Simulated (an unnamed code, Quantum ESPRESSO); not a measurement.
# Evanescent states of MgSe, rock salt type, lattice constant set to 5.345 Å, part 4 of 4

Wanted: the complex band structure of MgSe, rock salt type, lattice constant set to 5.345 Å, as for a tunnel barrier.

Quantum ESPRESSO 7.5; plane-wave DFT, PBE, PseudoDojo norm-conserving pseudopotentials; cross-check by the unnamed code with PAW datasets.

So far. Step 2 (Ground state): The run needed 10 iterations to bring the estimated error under 1e-09 Ry.

The structure was built from a prototype and need not be the compound's stable phase.

## Step 5: The same in the unnamed code

As a check, the same structure is run in the unnamed code.

Level of this step: plane-wave DFT, PBE, unnamed-code PAW (unnamed code).

File input.yaml:

```yaml
crystal:
  lattice:
    - [3.7794857454, 0.0, 0.0]
    - [0.0, 3.7794857454, 0.0]
    - [0.0, 0.0, 5.345]
  atoms:
    - { symbol: Mg, position: [0.0, 0.0, 0.0] }
    - { symbol: Se, position: [0.5, 0.5, 0.0] }
    - { symbol: Mg, position: [0.5, 0.5, 0.5] }
    - { symbol: Se, position: [0.0, 0.0, 0.5] }
kpoints:
  mp_grid: { grid: [6, 6, 6] }
hamiltonian:
  xc: pbe
scf:
  occupations: { method: fixed }
  convergence: { dr2_threshold: 1.0e-09 }
output:
  transmission:
    leads: [[0, 0]]
    kpoints: [[0, 0], [0.5, 0], [0.5, 0.5], [0.25, 0]]
    e_range: [-2.07, 6.9]
    de: 0.23
```

Launch:

```
$ dft run input.yaml --threads 2 --pin off --max-ram 4096MiB --backend cpu --events-out ev --progress --plain --runs-dir out
```

Numbers of over 12 decimals in the logs are rounded to 6 here.

Log:

```text
Engine: dft, aarch64-unknown-linux-gnu
Pseudopotentials: kind: paw
Pseudopotential: Mg, paw, valence charge 10, recommended cutoff 420 eV (normal), Mg.paw
Pseudopotential: Se, paw, valence charge 16, recommended cutoff 420 eV (normal), Se.paw
Functional definition: PBE
  parameter kappa = 0.804
  parameter beta = 0.066725
  exchange = pbe_x(kappa = kappa, mu = beta*pi^2/3)
  correlation = pbe_c(beta = beta)
Crystal: 4 atoms, lattice volume = 76.351 Å³
Basis set: ecut = 420 eV, 1465 PW (Γ)
Bands: 32, of which v1, the nominal top of the filled ones, is band 26 counted from 1 (25 counted from 0)
Symmetry: 32 space group operations
Space group: Fm-3m (ITA 225), of the structure as read, at distance tolerance 4.2e-5 Å
k-points: 40 of 216
Non-local potential: Mg, projectors of the file, l = 0: 3, l = 1: 2, l = 2: 1
Non-local potential: Se, projectors of the file, l = 0: 2, l = 1: 2, l = 2: 3, l = 3: 1
PAW form: soft (Blöchl's): semilocal exchange-correlation on the pseudo side does not see the compensation charge
PAW one-centre angular grid: Mg, 110 points (default); XC on 64 Gauss nodes
PAW one-centre angular grid: Se, 590 points (default); XC on 64 Gauss nodes
Initial density: superposition of atomic densities (neutral atoms: chi_scale 0, normalization atom), corrected by the library's trained network
Initial wavefunctions: pseudopotential atomic-orbital guess
Functional: x = pbe(κ = 0.804, μ = 0.219515), c = pbe(β = 0.066725)
SCF iter   1: F=—  HF=-14790.587429 eV  |F-HF|=—  |Δ(HF+E_count)|=         —  Δρ=8.73e-4  dr2=6.72e-4  ethr=1.77e-3  ⟨swp⟩=4.8  Hψ=4418  notcnv=0  defer=154
preconditioner: auto → Resta (q_TF=auto, 2.559 Å⁻¹)  ε∞=3.5  [insulator: Δε(μ)=1.908 eV  Ē_g=10.815 eV  n_scr=20 (ndim 8)  ℏωp=17.0 eV  f_vac=0.000  ε∞_Penn≈3.5]
SCF iter   2: F=—  HF=-14790.586312 eV  |F-HF|=—  |Δ(HF+E_count)|=   1.12e-3  Δρ=5.33e-4  dr2=2.71e-4  ethr=1.29e-6  ⟨swp⟩=2.2  Hψ=2341  notcnv=0  defer=160
SCF iter   3: F=—  HF=-14790.586350 eV  |F-HF|=—  |Δ(HF+E_count)|=   3.84e-5  Δρ=2.00e-4  dr2=2.15e-5  ethr=5.22e-7  ⟨swp⟩=2.0  Hψ=1610  notcnv=0  defer=160
SCF iter   4: F=—  HF=-14790.586331 eV  |F-HF|=—  |Δ(HF+E_count)|=   1.85e-5  Δρ=8.26e-5  dr2=2.80e-6  ethr=4.13e-8  ⟨swp⟩=2.0  Hψ=2250  notcnv=0  defer=76
SCF iter   5: F=—  HF=-14790.586332 eV  |F-HF|=—  |Δ(HF+E_count)|=   1.21e-7  Δρ=1.98e-5  dr2=1.79e-7  ethr=5.39e-9  ⟨swp⟩=2.0  Hψ=2239  notcnv=0  defer=71
SCF iter   6: F=—  HF=-14790.586332 eV  |F-HF|=—  |Δ(HF+E_count)|=   2.11e-7  Δρ=6.35e-6  dr2=3.21e-8  ethr=3.44e-10  ⟨swp⟩=2.0  Hψ=2170  notcnv=0  defer=71
SCF iter   7: F=-14790.586332 eV  HF=-14790.586332 eV  |F-HF|=3.49e-10  |Δ(HF+E_count)|=   1.42e-8  Δρ=9.15e-7  dr2=6.05e-10  ethr=1.92e-12  ⟨swp⟩=7.0  Hψ=5487  notcnv=0
SCF 1 converged in 7 iterations: F = -14790.586332 eV  dr2 = 6.05e-10
  greatest PAW one-centre occupation: 1.000 electrons in one spin orbital (limit 2), on the Mg atom at site 2 (counted from 0), in its partial waves of l = 0
transmission: 9 of 36 steps passed
transmission: 18 of 36 steps passed
transmission: 27 of 36 steps passed
transmission: 36 of 36 steps passed
SCF converged after 7 iterations
Free energy (F): -14790.586332 eV
Harris-Foulkes:  -14790.586332 eV  (|F-HF|=3.49e-10)
Internal energy: -14790.586332 eV  (E = F + TS)
E sigma→0 (E₀):  -14790.586332 eV
Fermi energy:    8.555464 eV
--- Per-component energies (eV) ---
  E_band       = -1362.882644
  E_kinetic    = 397.231865
  E_local      = -7477.365328  (includes V_loc(G=0)·N_el)
  E_nonlocal   = -1003.442323
  E_hartree    = 3306.850340
  E_xc         = -271.196626
  E_vxc        = -277.626157  (∫ρ·V_xc dr)
  E_paw        = -4405.970105  (= ΣΔE_a)
  E_vpaw       = 384.618904  (= ΣTr[D̂ρ^β])
  E_aug_tail   = -0.001210  (compensation charges beyond the density's cutoff)
  E_ewald      = -5336.692945
  E_smearing   = -0.000000  (= −TS)
  E_closure    = 0.000000  (closes the sum)
  Σ components = -14790.586332   (vs F -14790.586332, Δ=0.00e0)
--- Band table (eV; the first three rows and the last of 40) ---
  k-point 0: bands = [... 22 lower, 6.6251, 8.5550, 8.5555, 8.5555, 10.4764, 11.5755, 12.3430, 15.9535, ... 2 higher]
  k-point 1: bands = [... 22 lower, 6.7202, 7.9076, 8.3693, 8.3693, 10.7687, 12.3183, 12.4786, 15.4011, ... 2 higher]
  k-point 2: bands = [... 22 lower, 6.9962, 6.9962, 7.9248, 7.9248, 11.6054, 12.8825, 13.4412, 14.4245, ... 2 higher]
  k-point 39: bands = [... 22 lower, 4.9714, 4.9714, 5.8268, 5.8268, 13.3409, 13.3409, 15.7735, 15.7735, ... 2 higher]
--- Transmission ---
  basis      : 121 plane waves across, 9 finite elements along
  points     : 4, as listed
  energies   : 40 from -2.070000 to 6.900000 eV about the Fermi level, 0.230000 eV apart; the leads are filled to 0.960466 eV, and channels, transmission and decay are at 0.920000 eV
  crystal 0  : Mg2Se2, at the sites [0, 0], period 5.3450 Å: whole cells are its period
    offset         : up to 0.0000 Å between an atom of the period and one for which it stands
    channels       : 0.000000e0 a spin
    conductance    : none, the energies end too early or step too widely for 300 K: set another output.transmission.e_range or a lower de, or, where they end at an eighth of basis.ecutwfc, a higher one
    slowest decay  : 0.1683 /Å at (0.0000, 0.0000)
```

Elapsed: 40 s, on 2 threads of Arm Neoverse N1, shared host; peak memory 0.4 GiB.

Read from the output:

```
free energy                                      : -14790.5863 eV
gap by band count                                : 1.921 eV
symmetry operations                              : 32
slowest decay at the grid energy nearest mid-gap : 0.1683 Å⁻¹
peak of the smallest κ at the zone centre        : 0.1802 Å⁻¹
peak of the smallest κ at (1/2, 0)               : 0.2827 Å⁻¹
peak of the smallest κ at (1/2, 1/2)             : 0.2789 Å⁻¹
peak of the smallest κ at (1/4, 0)               : 0.3045 Å⁻¹
valence top, on the run's zero                   : 8.555 eV
```

K across = (0, 0) in the cell's reciprocal vectors; values within 0.0025 1/Å of each other count once, columns are sorted by size at each energy, a dash where no further value was kept. Table of Im kz of the slowest decaying states by energy, zero at the highest filled level of the SCF mesh:

```
energy (eV)  decay 1 (Å⁻¹)  decay 2 (Å⁻¹)  decay 3 (Å⁻¹)
      -2.07          0.235          0.680           1.27
      -1.84          0.661           1.24              -
      -1.61          0.643           1.22              -
      -1.38          0.623           1.19              -
      -1.15          0.603           1.16              -
      -0.92          0.581           1.14              -
      -0.69          0.559           1.11              -
      -0.46          0.535           1.08              -
      -0.23          0.511           1.05              -
       0.00        0.00139        0.00476          0.484
       0.46          0.133          0.277          0.425
       0.69          0.154          0.327          0.392
       0.92          0.168          0.354          0.364
       1.15          0.177          0.312          0.393
       1.38          0.180          0.263          0.416
       1.61          0.180          0.200          0.434
       1.84          0.102          0.175          0.449
       2.07          0.166          0.460          0.691
       2.30          0.152          0.468          0.644
       2.53          0.131          0.474          0.593
       2.76         0.0992          0.478          0.536
       2.99         0.0350          0.473          0.480
       3.22          0.399          0.480           1.41
       3.45          0.308          0.479           1.39
       3.68          0.174          0.475           1.36
       3.91          0.471           1.34           1.45
       4.14          0.464           1.31           1.42
       4.37          0.456           1.29           1.39
       4.83          0.435           1.24           1.34
       5.06         0.0529          0.423           1.21
       5.29         0.0848          0.408           1.19
       5.52          0.101          0.391           1.16
       5.75          0.109          0.372           1.13
       5.98          0.111          0.350           1.10
       6.21          0.108          0.325           1.07
       6.44         0.0999          0.296           1.04
       6.67         0.0844          0.262           1.01
       6.90         0.0568          0.220          0.974
```

K across = (0, 0) in the cell's reciprocal vectors. Table of Re kz of states that move upwards by energy, zero at the highest filled level of the SCF mesh:

```
energy (eV)  channel 1 (Å⁻¹)  channel 2 (Å⁻¹)  channel 3 (Å⁻¹)
      -2.07           -0.440                -                -
      -1.84           -0.401            0.191            0.191
      -1.61           -0.362            0.363            0.363
      -1.38           -0.323            0.482            0.482
      -1.15           -0.284            0.581            0.581
      -0.92           -0.503           -0.503           -0.245
      -0.69           -0.415           -0.415           -0.204
      -0.46           -0.324           -0.324           -0.160
      -0.23           -0.219           -0.219           -0.108
       0.00                -                -                -
       0.46                -                -                -
       0.69                -                -                -
       0.92                -                -                -
       1.15                -                -                -
       1.38                -                -                -
       1.61                -                -                -
       1.84                -                -                -
       2.07            0.140                -                -
       2.30            0.224                -                -
       2.53            0.285                -                -
       2.76            0.336                -                -
       2.99            0.381                -                -
       3.22           0.0938            0.422                -
       3.45            0.142            0.461                -
       3.68            0.182            0.497                -
       3.91            0.186            0.219            0.533
       4.14            0.254            0.316            0.568
       4.37           -0.572            0.290            0.407
       4.83           -0.486            0.375            0.547
       5.06           -0.570                -                -
       5.29           -0.516                -                -
       5.52           -0.465                -                -
       5.75           -0.416                -                -
       5.98           -0.369                -                -
       6.21           -0.324                -                -
       6.44           -0.278                -                -
       6.67           -0.232                -                -
       6.90           -0.184                -                -
```

K across = (1/2, 0) in the cell's reciprocal vectors; values within 0.0025 1/Å of each other count once, columns are sorted by size at each energy, a dash where no further value was kept. Table of Im kz of the slowest decaying states by energy, zero at the highest filled level of the SCF mesh:

```
energy (eV)  decay 1 (Å⁻¹)  decay 2 (Å⁻¹)  decay 3 (Å⁻¹)
      -2.07          0.993           1.23              -
      -1.61          0.879           1.18              -
      -1.15          0.711           1.14              -
      -0.69           1.09              -              -
      -0.46          0.118          0.510           1.06
       0.00          0.202          0.678           1.01
       0.46          0.246          0.731          0.963
       0.92          0.270          0.749          0.909
       1.38          0.281          0.749          0.854
       1.84          0.281          0.737          0.796
       2.30          0.269          0.717          0.735
       2.53          0.259          0.703              -
       2.99          0.226          0.635          0.673
       3.45          0.170          0.559          0.635
       3.91          0.472          0.590              -
       4.37          0.361          0.537              -
       4.83          0.154          0.472              -
       5.29          0.124          0.391              -
       5.52          0.109          0.341              -
       5.98          0.195           1.49              -
       6.44          0.135           1.44              -
       6.90          0.189           1.40              -
```

K across = (1/2, 1/2) in the cell's reciprocal vectors; values within 0.0025 1/Å of each other count once, columns are sorted by size at each energy, a dash where no further value was kept. The Im kz of the slowest decaying states by energy, zero at the highest filled level of the SCF mesh:

```
energy (eV)  decay 1 (Å⁻¹)  decay 2 (Å⁻¹)
      -2.07              -              -
      -1.84         0.0992          0.105
      -1.61          0.180          0.184
      -1.38          0.224          0.227
      -1.15          0.249          0.260
      -0.92          0.265          0.284
      -0.69          0.274          0.303
      -0.46          0.279          0.317
      -0.23          0.279          0.327
       0.00          0.275          0.334
       0.46          0.258          0.341
       0.69          0.244          0.340
       0.92          0.226          0.338
       1.15          0.204          0.333
       1.38          0.175          0.327
       1.61          0.135          0.318
       1.84         0.0705          0.308
       2.07          0.295              -
       2.30          0.280              -
       2.53          0.262              -
       2.76          0.241              -
       2.99          0.216              -
       3.22          0.185              -
       3.45          0.144              -
       3.68         0.0823              -
       3.91              -              -
       4.14              -              -
       4.37              -              -
       4.83         0.0325              -
       5.06         0.0759              -
       5.29         0.0963              -
       5.52          0.108              -
       5.75          0.114              -
       5.98          0.116              -
       6.21          0.114              -
       6.44          0.107              -
       6.67         0.0950              -
       6.90         0.0761           1.47
```

K across = (1/4, 0) in the cell's reciprocal vectors; values within 0.0025 1/Å of each other count once, columns are sorted by size at each energy, a dash where no further value was kept. The Im kz of the slowest decaying states by energy, zero at the highest filled level of the SCF mesh:

```
energy (eV)  decay 1 (Å⁻¹)  decay 2 (Å⁻¹)  decay 3 (Å⁻¹)
      -2.07         0.0899          0.475          0.977
      -1.84          0.123          0.356          0.951
      -1.61          0.137          0.148          0.926
      -1.38          0.135          0.899           1.46
      -1.15          0.118          0.873           1.43
      -0.92         0.0667          0.846           1.40
      -0.69          0.819           1.38           1.43
      -0.46          0.791           1.35           1.41
      -0.23          0.106          0.763           1.33
       0.00          0.171          0.734           1.30
       0.46          0.240          0.380          0.674
       0.69          0.261          0.438          0.643
       0.92          0.277          0.484          0.611
       1.15          0.289          0.522          0.577
       1.38          0.297          0.542          0.555
       1.61          0.302          0.504          0.585
       1.84          0.304          0.464          0.612
       2.07          0.304          0.421          0.639
       2.30          0.301          0.372          0.668
       2.53          0.295          0.317          0.705
       2.76          0.248          0.286          0.783
       2.99          0.152          0.274          0.769
       3.22          0.258          0.753           1.01
       3.45          0.238          0.737          0.977
       3.68          0.212          0.719          0.942
       3.91          0.177          0.699          0.905
       4.14          0.123          0.679          0.867
       4.37          0.656          0.826          0.911
       4.83         0.0746          0.607          0.737
       5.06         0.0901          0.102          0.580
       5.29          0.109          0.121          0.550
       5.52          0.102          0.134          0.518
       5.75         0.0774          0.137          0.483
       5.98          0.132          0.411          0.444
       6.21          0.119          0.278          0.400
       6.44         0.0782         0.0956          0.350
       6.67         0.0491          0.177          0.291
       6.90          0.196          0.213          0.508
```

## Step 6: Worked from the printed numbers

T falls as exp(−2κd). With κ = 0.169 1/Å, 10 Å of barrier pass exp(−2 × 0.169 × 10) = 0.034 of that channel, interfaces aside.

## Step 7: Outcome

```yaml
gap_on_the_scf_mesh: 1.91 eV
smallest_kappa_at_mid_gap_among_the_four_k_points_at_the_zone_centre: 0.169 Å⁻¹
peak_of_the_smallest_kappa_in_the_stop_band_at_the_zone_centre: 0.180 Å⁻¹
peak_of_the_smallest_kappa_in_the_stop_band_at_1_over_2_0: 0.282 Å⁻¹
peak_of_the_smallest_kappa_in_the_stop_band_at_1_over_2_1_over_2: 0.278 Å⁻¹
peak_of_the_smallest_kappa_in_the_stop_band_at_1_over_4_0: 0.304 Å⁻¹
energy_of_the_peak_at_the_zone_centre_over_the_highest_filled_level: 1.38 eV
peak_at_the_zone_centre_by_dft: 0.180 Å⁻¹
```

**Reading.** With a gap of 1.91 eV on the mesh, the smallest κ at mid-gap among the four k points, at the zone centre is 0.169 Å⁻¹ (PBE, PseudoDojo norm-conserving). For a barrier with the Fermi level at mid-gap the slowest state found, at the zone centre, loses a factor of ten in probability every 6.8 Å or so. Stop bands away from the zone centre are mostly wider than the gap, so their peaks can lie above the conduction bottom. At the zone centre pwcond's peak is 0.180 and the unnamed code's 0.180 1/Å, 0 % apart. The cell is the a/√2 one, turned by 45°, with two primitive cells, so X along [001] folds onto kz = 0. A semilocal gap is too small, often by a third to a half and by more in narrow-gap crystals, so real barriers decay faster. Spin-orbit coupling is left out; depending on the atoms that carry the levels of interest, it can split and shift them by tens to hundreds of meV.

[Logs are printed without paths, hosts, clocks, repeated set-up lines and the standing remarks that a program may print on its own settings, such as how far it seeks lower states.]

[Hosts, paths, dates, database ids (printed as entryN), source tags and the programs' standing remarks are cut or masked in the printed files.]

[Maps of the electrostatic potential energy from the unnamed code leave out the sawtooth potential of an applied field or a dipole correction, so their vacuum need not be flat; planar profiles and work functions include it.]
